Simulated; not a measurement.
## 2H-VOS bilayer, like faces together: dipole of the cell against applied field, fitted and tested on a withheld row

System: 2H-VOS bilayer, like faces together, 2 S, 2 V and 2 O in the cell. Cell as run: a = 2.949, b = 2.949, c = 25.720 Å, angles 90.0, 90.0, 120.0°, 6 atoms. From the study “2H-VOS bilayer (like faces together) in a perpendicular field”.

Method: plane-wave DFT, PBE+U-D3(BJ), built-in PAW; response to a field along the normal, atoms held. The program's warnings: filled band counts differ across k points, stability check not made and xc potential rough in thin density. There is no gap over 0.03 eV, with or without the field.

Results; the value marked ? is withheld:

| applied field (V/Å) | dipole of the cell (e·Å) |
| --- | --- |
| -0.25 | -0.1021 |
| -0.03 | -0.0120 |
| 0 | 0.0003 |
| 0.03 | 0.0126 |
| 0.15 | ? |
| 0.25 | 0.1027 |

**Question.** What dipole of the cell should the row at applied field = 0.15 V/Å hold? Fit a suitable law to the other rows.

**Law.** In a weak field the induced dipole is proportional to the field, so the points should lie on a straight line whose intercept is the permanent dipole. In symbols, p = c0 + c1 F, with dipole of the cell in e·Å.

**Fit.** Least squares on 5 rows: the means are 0 for F and 3.0000e-4 for the value; the sums about the means are Sxx = 0.1268 and Sxy = 0.051938. So c1 = Sxy/Sxx = 0.409606 and c0 = 3.0000e-4 − c1 × 0 = 3.0000e-4.

| applied field (V/Å) | computed | fit | computed − fit |
| --- | --- | --- | --- |
| -0.25 | -0.1021 | -0.10210 | 0.00000 |
| -0.03 | -0.0120 | -0.01199 | -0.00001 |
| 0 | 0.0003 | 0.00030 | 0.00000 |
| 0.03 | 0.0126 | 0.01259 | 0.00001 |
| 0.25 | 0.1027 | 0.10270 | 0.00000 |

The slope, 0.41 e Å²/V, is the response of the cell; times 14.40 eV Å it is a polarisability volume α of 5.9 Å³. Over the cell's area of 7.53 Å², 4πα/A = 9.84 Å, which in a slab model is d (1 − 1/ε).

**Prediction.** At applied field = 0.15 V/Å the law predicts 0.06174 e·Å. The computed value is 0.0617 e·Å, within one unit of its last digit of the prediction. The row lies between fitted rows, so this is an interpolation. The miss is of the size of the rounding of the printed values.

Wall times in the study that this comes from, which may hold more runs than are used here (PBE+U-D3(BJ), spin-polarised, VSO, 6 atoms, k-mesh 18×18×1, cutoff 420 eV), all on 4 threads of Intel Xeon Platinum 8488C (Sapphire Rapids), shared host:

| run | runs | wall time |
| --- | --- | --- |
| SCF, bands and DOS | 2 | 34 to 36 s each |
| SCF and bands | 4 | 24 to 32 s each |

[Hosts, paths, dates, database ids (printed as entryN), source tags and the programs' standing remarks are cut or masked in the printed files.]

[Maps of the electrostatic potential energy from the program leave out the sawtooth potential of an applied field or a dipole correction, so their vacuum need not be flat; planar profiles and work functions include it.]
